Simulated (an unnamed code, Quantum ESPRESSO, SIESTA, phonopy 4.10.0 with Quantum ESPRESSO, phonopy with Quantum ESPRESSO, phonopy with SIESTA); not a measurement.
**Na3SBr (Pm-3m): zone-centre modes from displaced atoms**

Wanted: relaxed cell and Γ modes of Na3SBr (Pm-3m), from more than one program.

Method: DFT PBE, scalar-relativistic, plane waves, JTH PAW pseudopotentials (first level), in Quantum ESPRESSO 7.5.

The structure was built from a prototype and need not be the compound's stable phase.

## (1) Starting point

It takes space group Pm-3m (No. 221, cubic). The conventional cell has a = 5.834 Å, b = 5.834 Å, c = 5.834 Å, α = 90.00°, β = 90.00°, γ = 90.00°. Nearest to Br lie 12 Na at 4.13 Å. Nearest to S lie 6 Na at 2.92 Å. Nearest to Na lie 2 S at 2.92 Å. Farther neighbours and most contacts between anions are not listed.

## (2) A probe with smearing

A cheap run with smearing and empty bands tells whether the crystal has a gap, which sets the smearing width and the k meshes later on.

This step: DFT PBE, scalar-relativistic, plane waves, PAW; PAW set soft_1 (unnamed code).

input.yaml reads:

```yaml
crystal:
  lattice:
    - [5.8344, 0.0, 0.0]
    - [0.0, 5.8344, 0.0]
    - [0.0, 0.0, 5.8344]
  atoms:
    - { symbol: Br, position: [0.0, 0.0, 0.0] }
    - { symbol: S, position: [0.5, 0.5, 0.5] }
    - { symbol: Na, position: [0.5, 0.5, 0.0] }
    - { symbol: Na, position: [0.5, 0.0, 0.5] }
    - { symbol: Na, position: [0.0, 0.5, 0.5] }
kpoints:
  mp_grid: { grid: [4, 4, 4] }
hamiltonian:
  xc: pbe
  pseudopotentials: { kind: paw, paw: { folder: soft_1 } }
scf:
  occupations: { method: gaussian, width: 0.1 }
output:
  forces: true
  stress: true
  eigenvalues: true
```

Launch:

```console
$ dft run input.yaml --threads 4 --pin off --max-ram 9216MiB --backend cpu --events-out ev --progress --plain --runs-dir out
```

Numbers of over 12 decimals in the logs are rounded to 6 here.

Log:

```text
Engine: dft, aarch64-unknown-linux-gnu
Pseudopotentials: kind: paw
Pseudopotential: Br, paw, valence charge 7, recommended cutoff 420 eV (normal), soft_1/Br.paw
Pseudopotential: S, paw, valence charge 6, recommended cutoff 420 eV (normal), soft_1/S.paw
Pseudopotential: Na, paw, valence charge 9, recommended cutoff 420 eV (normal), soft_1/Na.paw
Functional definition: PBE
  parameter kappa = 0.804
  parameter beta = 0.066725
  exchange = pbe_x(kappa = kappa, mu = beta*pi^2/3)
  correlation = pbe_c(beta = beta)
Crystal: 5 atoms, lattice volume = 198.604 Å³
Basis set: ecut = 420 eV, 3887 PW (Γ), exchange–correlation on 80×80×80 points (8 copies of the dense FFT grid, shifted against one another)
Bands: 25, of which v1, the nominal top of the filled ones, is band 20 counted from 1 (19 counted from 0)
Symmetry: 48 space group operations
Space group: Pm-3m (ITA 221), of the structure as read, at distance tolerance 5.8e-5 Å
[...]
Σ components = -8149.730905   (vs F -8149.730905, Δ=0.00e0)
--- Forces (eV/Å), atoms counted from 1 ---
  atom   1  Br    -0.00000000    -0.00000000    -0.00000000
  atom   2  S      0.00000000    -0.00000000     0.00000000
  atom   3  Na    -0.00000000     0.00000000     0.00000000
  atom   4  Na     0.00000000    -0.00000000     0.00000000
  atom   5  Na     0.00000000    -0.00000000     0.00000000
  max |Σ_I F_I| component: 7.56e-29 eV/Å
--- Stress (GPa, compression-positive) ---
       -3.095068       0.000000       0.000000
        0.000000      -3.095068       0.000000
        0.000000       0.000000      -3.095068
  P = ⅓ Tr σ = -3.0951 GPa (-30.951 kbar)
--- Band table (eV; the first three rows and the last of 10) ---
  k-point 0: bands = [... 16 lower, -1.3726, -0.5618, -0.5618, -0.5618, 1.4965, 4.1683, 4.1683, 6.9216]
  k-point 1: bands = [... 16 lower, -1.3298, -0.8499, -0.6006, -0.6006, 2.1137, 4.2319, 4.4471, 6.4450]
  k-point 2: bands = [... 16 lower, -1.2811, -1.0776, -0.6455, -0.6455, 3.2050, 3.4521, 5.2080, 5.3503]
  k-point 9: bands = [... 16 lower, -1.4519, -0.9701, -0.9701, -0.9701, 4.7461, 4.7461, 4.7461, 5.0370]
[key lines of the parts left out:]
SCF converged after 9 iterations
Free energy (F): -8149.730905 eV
Fermi energy:    0.470017 eV
```

It took 3.9 s on 4 threads of Arm Neoverse V1, shared host; peak memory 0.45 GiB.

Worked out from the results:

| Property | Result |
| --- | --- |
| pressure | -3.095 GPa |
| gap on the k-mesh | 2.058 eV |
| volume per atom | 39.72 Å³ |

A gap of 2.1 eV opens on this mesh, so the crystal is taken as an insulator; the start stands at -3.1 GPa.

## (3) Relaxing the cell, Quantum ESPRESSO PBE

A level has its own equilibrium cell, which is sought here; levels that aren't relaxed below take the first one's cell. Plane waves with JTH PAW potentials: the basis doesn't move with the atoms and converges with the cutoff.

This step: DFT PBE, scalar-relativistic, plane waves, JTH PAW pseudopotentials (Quantum ESPRESSO 7.5).

relax.py reads:

```python
import os
import numpy as np
from ase.io import read, write
from ase.calculators.espresso import Espresso, EspressoProfile
from ase.constraints import FixSymmetry
from ase.optimize import BFGS
from ase.filters import FrechetCellFilter

def calculator(label):
    return Espresso(profile=EspressoProfile(command='mpirun -n 4 pw.x -nk 4', pseudo_dir=os.path.abspath('pseudo')), directory=label,
                    pseudopotentials={'Br': 'Br.upf', 'S': 'S.upf', 'Na': 'Na.upf'}, kpts=(4, 4, 4),
                    input_data=dict(ecutwfc=68.0, ecutrho=340.0, occupations='smearing', smearing='gaussian', degauss=0.002, conv_thr=1e-10,
                                    mixing_beta=0.7, electron_maxstep=200, tprnfor=True, tstress=True))

atoms = read('POSCAR')
atoms.set_constraint(FixSymmetry(atoms, symprec=1e-3))
atoms.calc = calculator('relax')
opt = BFGS(FrechetCellFilter(atoms), trajectory='relax.traj')
if not opt.run(fmax=0.002, steps=80):
    raise RuntimeError('relaxation not converged')
print('cell', atoms.cell.cellpar().round(4), 'volume per atom', round(atoms.get_volume() / len(atoms), 4))
```

POSCAR reads:

```
Br S  Na
 1.0000000000000000
     5.8343999999999996    0.0000000000000000    0.0000000000000000
     0.0000000000000000    5.8343999999999996    0.0000000000000000
     0.0000000000000000    0.0000000000000000    5.8343999999999996
 Br  S   Na 
   1   1   3
Direct
  0.0000000000000000  0.0000000000000000  0.0000000000000000
  0.5000000000000000  0.5000000000000000  0.5000000000000000
  0.5000000000000000  0.5000000000000000  0.0000000000000000
  0.5000000000000000  0.0000000000000000  0.5000000000000000
  0.0000000000000000  0.5000000000000000  0.5000000000000000
```

Launch:

```console
$ python relax.py
```

Log:

```text
[clock times left out]
Step          Energy          fmax
BFGS:    0    -8147.148661        0.724331
BFGS:    1    -8147.173364        0.715462
BFGS:    2    -8147.551137        0.485787
BFGS:    3    -8147.761548        0.172005
BFGS:    4    -8147.788236        0.044715
BFGS:    5    -8147.788021        0.003139
BFGS:    6    -8147.788059        0.000027
cell [ 5.2804  5.2804  5.2804 90.     90.     90.    ] volume per atom 29.4463
```

Step by step:

| step | energy less that of the first step (eV) | volume (Å³) |
| --- | --- | --- |
| 1 | 0.0000 | 198.60 |
| 2 | -0.0247 | 197.38 |
| 3 | -0.4025 | 175.06 |
| 4 | -0.6129 | 155.26 |
| 5 | -0.6396 | 145.38 |
| 6 | -0.6394 | 147.36 |
| 7 | -0.6394 | 147.23 |

| conventional cell, symmetrised | before | after | change |
| --- | --- | --- | --- |
| a (Å) | 5.834 | 5.280 | -9.5 % |
| b (Å) | 5.834 | 5.280 | -9.5 % |
| c (Å) | 5.834 | 5.280 | -9.5 % |
| volume (Å³/atom) | 39.72 | 29.45 | -25.9 % |

Final coordinates:

```
CELL_PARAMETERS angstrom
5.28040 0.00000 0.00000
0.00000 5.28040 0.00000
0.00000 0.00000 5.28040
ATOMIC_POSITIONS crystal
Br 0.00000 0.00000 0.00000
S 0.50000 0.50000 0.50000
Na 0.50000 0.50000 0.00000
Na 0.50000 0.00000 0.50000
Na 0.00000 0.50000 0.50000
```

Numbers from this step:

```yaml
volume_per_atom: 29.45 Å³
```

The cutoff is raised for this step, since the stress converges more slowly than the forces and a low one would shrink the cell.

## (4) Forces on displaced atoms, Quantum ESPRESSO PBE (own cell)

At the zone centre all cells move alike, so single atoms of the unit cell are moved, by 0.02 Å along the few directions that symmetry leaves unlike.

forces.py reads:

```python
import os
import numpy as np
from ase.io import read, write
from ase.calculators.espresso import Espresso, EspressoProfile
from glob import glob

def calculator(label):
    return Espresso(profile=EspressoProfile(command='mpirun -n 4 pw.x -nk 4', pseudo_dir=os.path.abspath('pseudo')), directory=label,
                    pseudopotentials={'Br': 'Br.upf', 'S': 'S.upf', 'Na': 'Na.upf'}, kpts=(4, 4, 4),
                    input_data=dict(ecutwfc=50.0, ecutrho=250.0, occupations='smearing', smearing='gaussian', degauss=0.002, conv_thr=1e-10,
                                    mixing_beta=0.7, electron_maxstep=200, tprnfor=True, tstress=False))

forces = []
for name in sorted(glob('POSCAR-*')):
    atoms = read(name, format='vasp')
    atoms.calc = calculator(name.replace('POSCAR', 'disp'))
    forces.append(atoms.get_forces())
    print(name, 'energy', round(atoms.get_potential_energy(), 6), 'eV  largest force', round(float(abs(forces[-1]).max()), 5), 'eV/A', flush=True)
np.save('forces.npy', np.array(forces))
```

POSCAR reads:

```
Br S  Na
 1.0000000000000000
     5.2804033000000006    0.0000000000000000    0.0000000000000000
     0.0000000000000000    5.2804033000000006    0.0000000000000000
     0.0000000000000000    0.0000000000000000    5.2804033000000006
 Br  S   Na 
   1   1   3
Direct
  0.0000000000000000  0.0000000000000000  0.0000000000000000
  0.5000000000000000  0.5000000000000000  0.5000000000000000
  0.5000000000000000  0.5000000000000000  0.0000000000000000
  0.5000000000000000  0.0000000000000000  0.5000000000000000
  0.0000000000000000  0.5000000000000000  0.5000000000000000
```

displace.py reads:

```python
import phonopy
from phonopy.interface.calculator import read_crystal_structure, write_supercells_with_displacements

cell, info = read_crystal_structure('POSCAR', interface_mode='vasp')
ph = phonopy.Phonopy(cell, supercell_matrix=[1, 1, 1], primitive_matrix='P')
ph.generate_displacements(distance=0.02)
write_supercells_with_displacements('vasp', ph.supercell, ph.supercells_with_displacements)
ph.save('phonopy_disp.yaml')
print(len(ph.supercells_with_displacements), 'displaced supercells of', len(ph.supercell), 'atoms')
```

Launch:

```console
$ python displace.py
$ python forces.py
```

Log:

```text
POSCAR-001 energy -8147.650545 eV  largest force 0.01272 eV/A
POSCAR-002 energy -8147.649434 eV  largest force 0.11105 eV/A
POSCAR-003 energy -8147.649973 eV  largest force 0.08271 eV/A
```

The largest force components lie between 0.013 and 0.11 eV/Å. The forces are taken at 50 Ry, well under the cutoff of the relaxation, so they carry a larger basis error.

## (5) From forces to phonons, Quantum ESPRESSO PBE (own cell)

Forces over shifts give the constants, symmetry fills in the rest, and the drift of the forces is removed so that the acoustic modes vanish at Γ.

phonons.py reads:

```python
import numpy as np
import phonopy

ph = phonopy.load('phonopy_disp.yaml', produce_fc=False, is_nac=False)
f = np.load('forces.npy')
ph.forces = f - f.mean(axis=1, keepdims=True)
ph.produce_force_constants()
ph.symmetrize_force_constants()
ph.run_qpoints([[0, 0, 0]])
print('THz', np.round(ph.qpoints.frequencies[0], 3))
ph.set_irreps([0, 0, 0], degeneracy_tolerance=0.05)
ph.show_irreps()
```

Launch:

```console
$ python phonons.py
```

Log:

```text
THz [-1.921 -1.921 -1.921 -1.665 -1.665 -1.665 -0.    -0.     0.     3.492
  3.492  3.492  9.784  9.784  9.784]

-------------------------------
  Irreducible representations
-------------------------------
q-point: [0. 0. 0.]
Point group: m-3m
Point group at q-point: m-3m

Original rotation matrices:

     1         2         3         4         5         6
 --------  --------  --------  --------  --------  --------
  1  0  0  -1  0  0   0 -1  0   0  1  0  -1  0  0   1  0  0
  0  1  0   0 -1  0   1  0  0  -1  0  0   0 -1  0   0  1  0
  0  0  1   0  0 -1   0  0  1   0  0 -1   0  0  1   0  0 -1

     7         8         9        10        11        12
 --------  --------  --------  --------  --------  --------
  0  1  0   0 -1  0   1  0  0  -1  0  0   0 -1  0   0  1  0
 -1  0  0   1  0  0   0 -1  0   0  1  0  -1  0  0   1  0  0
  0  0  1   0  0 -1   0  0 -1   0  0  1   0  0 -1   0  0  1

    13        14        15        16        17        18
 --------  --------  --------  --------  --------  --------
 -1  0  0   1  0  0   0  1  0   0 -1  0   0  0  1   0  0 -1
  0  1  0   0 -1  0   1  0  0  -1  0  0   1  0  0  -1  0  0
  0  0 -1   0  0  1   0  0 -1   0  0  1   0  1  0   0 -1  0

    19        20        21        22        23        24
 --------  --------  --------  --------  --------  --------
  0  0  1   0  0 -1   0  0  1   0  0 -1   0  0  1   0  0 -1
  0 -1  0   0  1  0  -1  0  0   1  0  0   0  1  0   0 -1  0
  1  0  0  -1  0  0   0 -1  0   0  1  0  -1  0  0   1  0  0

    25        26        27        28        29        30
 --------  --------  --------  --------  --------  --------
  0  0 -1   0  0  1   0  0 -1   0  0  1   0  0 -1   0  0  1
  1  0  0  -1  0  0   0 -1  0   0  1  0  -1  0  0   1  0  0
  0 -1  0   0  1  0  -1  0  0   1  0  0   0  1  0   0 -1  0

    31        32        33        34        35        36
 --------  --------  --------  --------  --------  --------
  0  0 -1   0  0  1   0  1  0   0 -1  0   1  0  0  -1  0  0
[...]
37        38        39        40        41        42
 --------  --------  --------  --------  --------  --------
[...]
43        44        45        46        47        48
 --------  --------  --------  --------  --------  --------
[...]
Transformation matrix:

 1.000  0.000  0.000
 0.000  1.000  0.000
 0.000  0.000  1.000

Rotation matrices after transformation matrix:

     E         i        C4        S4       C4^2       sgh
 --------  --------  --------  --------  --------  --------
[...]
C4        S4       C4^2       sgh       C2        sgd
 --------  --------  --------  --------  --------  --------
[...]
C4^2       sgh       C2        sgd       C3        S6
 --------  --------  --------  --------  --------  --------
[...]
C2        sgd       C3        S6        C4        S4
 --------  --------  --------  --------  --------  --------
[...]
C3        S6        C2        sgd       C3        S6
 --------  --------  --------  --------  --------  --------
[...]
C4        S4        C3        S6        C4        S4
 --------  --------  --------  --------  --------  --------
[...]
0  1  0   0 -1  0   0  0  1   0  0 -1   0  0  1   0  0 -1
  1  0  0  -1  0  0   1  0  0  -1  0  0   0 -1  0   0  1  0

    C3        S6        C2        sgd       C3        S6
 --------  --------  --------  --------  --------  --------
  0 -1  0   0  1  0  -1  0  0   1  0  0   0 -1  0   0  1  0
  0  0  1   0  0 -1   0  0  1   0  0 -1   0  0 -1   0  0  1
 -1  0  0   1  0  0   0  1  0   0 -1  0   1  0  0  -1  0  0

    C2        sgd       C3        S6        C4        S4
 --------  --------  --------  --------  --------  --------
 -1  0  0   1  0  0   0  1  0   0 -1  0   1  0  0  -1  0  0
  0  0 -1   0  0  1   0  0 -1   0  0  1   0  0 -1   0  0  1
  0 -1  0   0  1  0  -1  0  0   1  0  0   0  1  0   0 -1  0

Character table:

  1 (  -1.921): T1u
    ( 3,   0.0) ( 3, 180.0) ( 1,   0.0) ( 1, 180.0) ( 1, 180.0) ( 1,   0.0)
    ( 1,   0.0) ( 1, 180.0) ( 1, 180.0) ( 1,   0.0) ( 1, 180.0) ( 1,   0.0)
    ( 1, 180.0) ( 1,   0.0) ( 1, 180.0) ( 1,   0.0) ( 0,   0.0) ( 0,   0.0)
    ( 1, 180.0) ( 1,   0.0) ( 0,   0.0) ( 0,   0.0) ( 1,   0.0) ( 1, 180.0)
    ( 0,   0.0) ( 0,   0.0) ( 1, 180.0) ( 1,   0.0) ( 0,   0.0) ( 0,   0.0)
    ( 1,   0.0) ( 1, 180.0) ( 0,   0.0) ( 0,   0.0) ( 1,   0.0) ( 1, 180.0)
    ( 0,   0.0) ( 0,   0.0) ( 1, 180.0) ( 1,   0.0) ( 0,   0.0) ( 0,   0.0)
    ( 1, 180.0) ( 1,   0.0) ( 0,   0.0) ( 0,   0.0) ( 1,   0.0) ( 1, 180.0)

  4 (  -1.665): T2u
    ( 3,   0.0) ( 3, 180.0) ( 1, 180.0) ( 1,   0.0) ( 1, 180.0) ( 1,   0.0)
    ( 1, 180.0) ( 1,   0.0) ( 1, 180.0) ( 1,   0.0) ( 1,   0.0) ( 1, 180.0)
    ( 1, 180.0) ( 1,   0.0) ( 1,   0.0) ( 1, 180.0) ( 0,   0.0) ( 0,   0.0)
    ( 1,   0.0) ( 1, 180.0) ( 0,   0.0) ( 0,   0.0) ( 1, 180.0) ( 1,   0.0)
    ( 0,   0.0) ( 0,   0.0) ( 1,   0.0) ( 1, 180.0) ( 0,   0.0) ( 0,   0.0)
    ( 1, 180.0) ( 1,   0.0) ( 0,   0.0) ( 0,   0.0) ( 1, 180.0) ( 1,   0.0)
    ( 0,   0.0) ( 0,   0.0) ( 1,   0.0) ( 1, 180.0) ( 0,   0.0) ( 0,   0.0)
    ( 1,   0.0) ( 1, 180.0) ( 0,   0.0) ( 0,   0.0) ( 1, 180.0) ( 1,   0.0)

  7 (  -0.000): T1u
[...]
10 (   3.492): T1u
[...]
13 (   9.784): T1u
    ( 3,   0.0) ( 3, 180.0) ( 1,   0.0) ( 1, 180.0) ( 1, 180.0) ( 1,   0.0)
    ( 1,   0.0) ( 1, 180.0) ( 1, 180.0) ( 1,   0.0) ( 1, 180.0) ( 1,   0.0)
    ( 1, 180.0) ( 1,   0.0) ( 1, 180.0) ( 1,   0.0) ( 0,   0.0) ( 0,   0.0)
    ( 1, 180.0) ( 1,   0.0) ( 0,   0.0) ( 0,   0.0) ( 1,   0.0) ( 1, 180.0)
    ( 0,   0.0) ( 0,   0.0) ( 1, 180.0) ( 1,   0.0) ( 0,   0.0) ( 0,   0.0)
    ( 1,   0.0) ( 1, 180.0) ( 0,   0.0) ( 0,   0.0) ( 1,   0.0) ( 1, 180.0)
    ( 0,   0.0) ( 0,   0.0) ( 1, 180.0) ( 1,   0.0) ( 0,   0.0) ( 0,   0.0)
    ( 1, 180.0) ( 1,   0.0) ( 0,   0.0) ( 0,   0.0) ( 1,   0.0) ( 1, 180.0)
```

Worked out from the results:

```yaml
highest_optical_zone_centre_mode_no_lo_to_term: 326.4 cm⁻¹
lowest_optical_zone_centre_mode: -64.07 cm⁻¹
```

No LO-TO term; unit eigenvectors of the mass-weighted matrix. Modes at Γ, with each element's share of the kinetic energy (negative means imaginary):

| mode | frequency (cm⁻¹) | symmetry | Br % | S % | Na % |
| --- | --- | --- | --- | --- | --- |
| 1 | -64.1 | T1u | 44 | 1 | 56 |
| 2 | -64.1 | T1u | 44 | 1 | 56 |
| 3 | -64.1 | T1u | 44 | 1 | 56 |
| 4 | -55.5 | T2u | 0 | 0 | 100 |
| 5 | -55.5 | T2u | 0 | 0 | 100 |
| 6 | -55.5 | T2u | 0 | 0 | 100 |
| 7 | 0.0 | T1u | 44 | 18 | 38 |
| 8 | 0.0 | T1u | 44 | 18 | 38 |
| 9 | 0.0 | T1u | 44 | 18 | 38 |
| 10 | 116.5 | T1u | 12 | 43 | 45 |
| 11 | 116.5 | T1u | 12 | 43 | 45 |
| 12 | 116.5 | T1u | 12 | 43 | 45 |
| 13 | 326.4 | T1u | 0 | 39 | 61 |
| 14 | 326.4 | T1u | 0 | 39 | 61 |
| 15 | 326.4 | T1u | 0 | 39 | 61 |

Displacements in mode 2 (-64.1 cm⁻¹), the largest set to 1:
```
Br1  0.00  0.19  0.68
S2   0.00 -0.03 -0.12
Na3  0.00 -0.28 -0.20
Na4  0.00 -0.06 -1.00
Na5  0.00 -0.28 -1.00
```

Displacements in mode 14 (326.4 cm⁻¹), the largest set to 1:
```
Br1  0.00  0.00  0.01
S2   0.00  0.00 -0.67
Na3  0.00  0.00  1.00
Na4  0.00  0.00 -0.04
Na5  0.00  0.00 -0.04
```

The lowest optical mode at Γ is imaginary, 64i cm⁻¹.

## (6) The level's own cell, SIESTA PBE DZP

A level has its own equilibrium cell, which is sought here; levels that aren't relaxed below take the first one's cell. Strictly confined atomic orbitals (DZP) keep the basis small; forces then carry an error of the basis and a ripple from the real-space grid.

This step: DFT PBE, numerical atomic orbitals (DZP), PseudoDojo norm-conserving pseudopotentials converted to PSML (SIESTA 5.4.2).

relax.py reads:

```python
import os
import numpy as np
from ase.io import read, write
from ase.units import Rydberg
from ase.calculators.siesta import Siesta
from ase.calculators.siesta.parameters import Species
from ase.constraints import FixSymmetry
from ase.optimize import BFGS
from ase.filters import FrechetCellFilter

def calculator(label):
    return Siesta(label='siesta', directory=label, command='mpirun -n 4 siesta < PREFIX.fdf > PREFIX.out', xc='PBE', basis_set='DZP',
                  energy_shift=0.01 * Rydberg, mesh_cutoff=800 * Rydberg, spin='non-polarized', pseudo_path=os.path.abspath('pseudo'), symlink_pseudos=True,
                  species=[Species(symbol=e, basis_set='DZP', pseudopotential=e + '.psml') for e in ['Br', 'S', 'Na']],
                  fdf_arguments={'kgrid.MonkhorstPack': ['4 0 0 0.0', '0 4 0 0.0', '0 0 4 0.0'], 'SCF.DM.Tolerance': 1e-6, 'MaxSCFIterations': 200, 'SCF.MustConverge': True,
                                 'ElectronicTemperature': '0.01 eV', 'SCF.Mixer.Weight': 0.2, 'SCF.Mixer.History': 8, 'Diag.ParallelOverK': True,
                                 'Grid.CellSampling': ['0.5 0.5 0.0', '0.5 0.0 0.5', '0.0 0.5 0.5']})

atoms = read('POSCAR')
atoms.set_constraint(FixSymmetry(atoms, symprec=1e-3))
atoms.calc = calculator('relax')
opt = BFGS(FrechetCellFilter(atoms), trajectory='relax.traj')
if not opt.run(fmax=0.002, steps=80):
    raise RuntimeError('relaxation not converged')
print('cell', atoms.cell.cellpar().round(4), 'volume per atom', round(atoms.get_volume() / len(atoms), 4))
```

POSCAR is that of step 4.

Launch:

```console
$ python relax.py
```

Log:

```text
[clock times left out]
Step          Energy          fmax
BFGS:    0    -4463.407452        0.178986
BFGS:    1    -4463.408801        0.172746
BFGS:    2    -4463.426565        0.007865
BFGS:    3    -4463.426596        0.000137
cell [ 5.2067  5.2067  5.2067 90.     90.     90.    ] volume per atom 28.2308
```

Step by step:

| step | energy less that of the first step (eV) | volume (Å³) |
| --- | --- | --- |
| 1 | 0.0000 | 147.23 |
| 2 | -0.0013 | 147.01 |
| 3 | -0.0191 | 140.89 |
| 4 | -0.0191 | 141.15 |

| conventional cell, symmetrised | before | after | change |
| --- | --- | --- | --- |
| a (Å) | 5.280 | 5.207 | -1.4 % |
| b (Å) | 5.280 | 5.207 | -1.4 % |
| c (Å) | 5.280 | 5.207 | -1.4 % |
| volume (Å³/atom) | 29.45 | 28.23 | -4.1 % |

The relaxed structure:

```
Br S Na
1.0
     5.20672    0.00000    0.00000
     0.00000    5.20672    0.00000
     0.00000    0.00000    5.20672
Br S Na
1 1 3
Cartesian
  0.0000 0.0000 0.0000
  2.6034 2.6034 2.6034
  2.6034 2.6034 0.0000
  2.6034 0.0000 2.6034
  0.0000 2.6034 2.6034
```

Worked out from the results:

- volume per atom: 28.23 Å³

Its volume is 4.1 % below that of the first level, more than one functional should allow: the basis or the potentials of one of the two are at fault.

(Part 1 of 3 ends here.)

[Host names and launcher messages were left out of these logs when they were recorded.]

[Logs are printed without paths, hosts, clocks, repeated set-up lines and the standing remarks that a program may print on its own settings, such as how far it seeks lower states.]

[Hosts, paths, dates, database ids (printed as entryN), source tags and the programs' standing remarks are cut or masked in the printed files.]
